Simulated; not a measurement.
## The 1T-SnS2 bilayer (AA) between two gates

How does the 1T-SnS2 bilayer (AA) take up charge from its gate?

Program: an electronic-structure code. Level of theory: plane-wave DFT, PBEsol-D3(BJ), built-in PAW. Results are calculated unless marked as measured.

## 1. The structure

The cell holds 6 atoms: 4 S and 2 Sn. Cell: a = 3.700 Å, b = 3.700 Å, c = 44.230 Å, α = 90.0°, β = 90.0°, γ = 120.0°. Regions: layer 1: 1T-SnS2, 3 atoms (2 S and 1 Sn); layer 2: 1T-SnS2, 3 atoms (2 S and 1 Sn). Vacuum lies along c.

## 2. Relaxation

The starting cell is a guess, so the in-plane lattice and the atoms are relaxed first, with the slab cut off from its images along the normal.

The input, input.yaml:

```yaml
crystal:
  lattice:
    - [3.7, 0.0, 0.0]
    - [-1.85, 3.204293994, 0.0]
    - [0.0, 0.0, 44.2303336865]
  atoms:
    - { symbol: S, position: [0.6666666667, 0.3333333333, 0.4250476637] }
    - { symbol: Sn, position: [0.0, 0.0, 0.4455671432] }
    - { symbol: S, position: [0.3333333333, 0.6666666667, 0.4660866225] }
    - { symbol: S, position: [0.6666666667, 0.3333333333, 0.5339133775] }
    - { symbol: Sn, position: [0.0, 0.0, 0.5544328568] }
    - { symbol: S, position: [0.3333333333, 0.6666666667, 0.5749523363] }
  periodic: [true, true, false]
kpoints:
  mp_grid: { grid: [12, 12, 1] }
hamiltonian:
  xc: pbesol
  dispersion: d3bj
scf:
  occupations: { method: fermi_dirac, width: 0.05 }
  convergence: { dr2_threshold: 1.0e-09 }
relax:
  f_tol: 0.004
  max_steps: 90
  cell: {}
output:
  write_potential: true
  write_density: true
  volumetric_format: npy
```

The run is started by

```sh
dft run input.yaml --threads 4 --pin off --max-ram 12288MiB --backend cpu --events-out ev --progress --plain --runs-dir out
```

Then come: gated layer, added electrons 0, start network; gated layer, added electrons 1×10¹³ per cm², start atoms; gated layer, added electrons -1×10¹³ per cm², start atoms; gated layer, added electrons 3×10¹³ per cm², start atoms; gated layer, added electrons -3×10¹³ per cm², start atoms; gated layer, added electrons 10×10¹³ per cm²; gated layer, added electrons -10×10¹³ per cm²; the series together; relaxing the charged layer, added electrons -10×10¹³ per cm²; relaxing the charged layer, added electrons 10×10¹³ per cm²; varying the input. Settings of the main run: cutoff 420 eV, 48×48×1 k-mesh, Fermi-Dirac occupations, smearing width 0.02585 eV, 2 layers, stack 1T-SnS2 bilayer (AA), gates two, alike, added electrons 0, PAW set soft 2, distance from the layer to a gate 6 Å.

What does the calculation give for the gap with uncharged gates and gate voltage at 10×10¹³ holes per cm²?

Putting 10×10¹³ holes per cm² on the layer takes -5.35 V on the gates; how far the Fermi level moves against the bands is taken for single layers without spin and with an even electron count alone. Between the first holes and the first electrons the voltage runs over 2.28 V: the drop across the plates for that charge, plus the way of the Fermi level through the region of the 1.44 eV gap. The zero of the voltage lies where the smearing puts the uncharged Fermi level. Few carriers sample few k-points, so the slopes at the lowest densities depend on the mesh and on the temperature.

```
gap with uncharged gates                      : 1.44 eV
gate voltage at 10×10¹³ holes per cm²         : -5.35 V
gate voltage at 10×10¹³ electrons per cm²     : +5.33 V
total capacitance near 6.5×10¹³ holes per cm² : 3.44 µF/cm²
```

The gates are charged sheets behind model barriers, not atoms. Spin-orbit coupling is left out, which matters for the bands of elements this heavy. With this functional, D3(BJ) tends to leave the relaxed cell short of measured lattice constants, by some per cent.

Wall times in the study that this comes from, which may hold more runs than are used here (PBEsol-D3(BJ), SnS2, 6 atoms, cutoff 420 eV), all on 4 threads of Arm Neoverse V1, shared host:

| run | charge | k-mesh | wall time |
| --- | --- | --- | --- |
| cell relaxation | 0 | 12×12×1 | 80 s |
| SCF, bands and DOS | 0 | 48×48×1 | 3.1 min |
| SCF | -0.011362 | 48×48×1 | 3 min |
| SCF | +0.011362 | 48×48×1 | 2.9 min |
| SCF | -0.034088 | 48×48×1 | 2.9 min |
| SCF | +0.034088 | 48×48×1 | 2.9 min |
| SCF, bands and DOS | -0.113628 | 48×48×1 | 3.3 min |
| SCF, bands and DOS | +0.113628 | 48×48×1 | 3.3 min |
| relaxation of atoms | +0.113628 | 18×18×1 | 67 s |
| relaxation of atoms | -0.113628 | 18×18×1 | 78 s |
| SCF (altered settings) | -0.011362 | 16×16×1 | 30 s |

[Logs are printed without paths, hosts, clocks, repeated set-up lines and the standing remarks that a program may print on its own settings, such as how far it seeks lower states.]

[Hosts, paths, dates, database ids (printed as entryN), source tags and the programs' standing remarks are cut or masked in the printed files.]

[Maps of the electrostatic potential energy from the program leave out the sawtooth potential of an applied field or a dipole correction, so their vacuum need not be flat; planar profiles and work functions include it.]
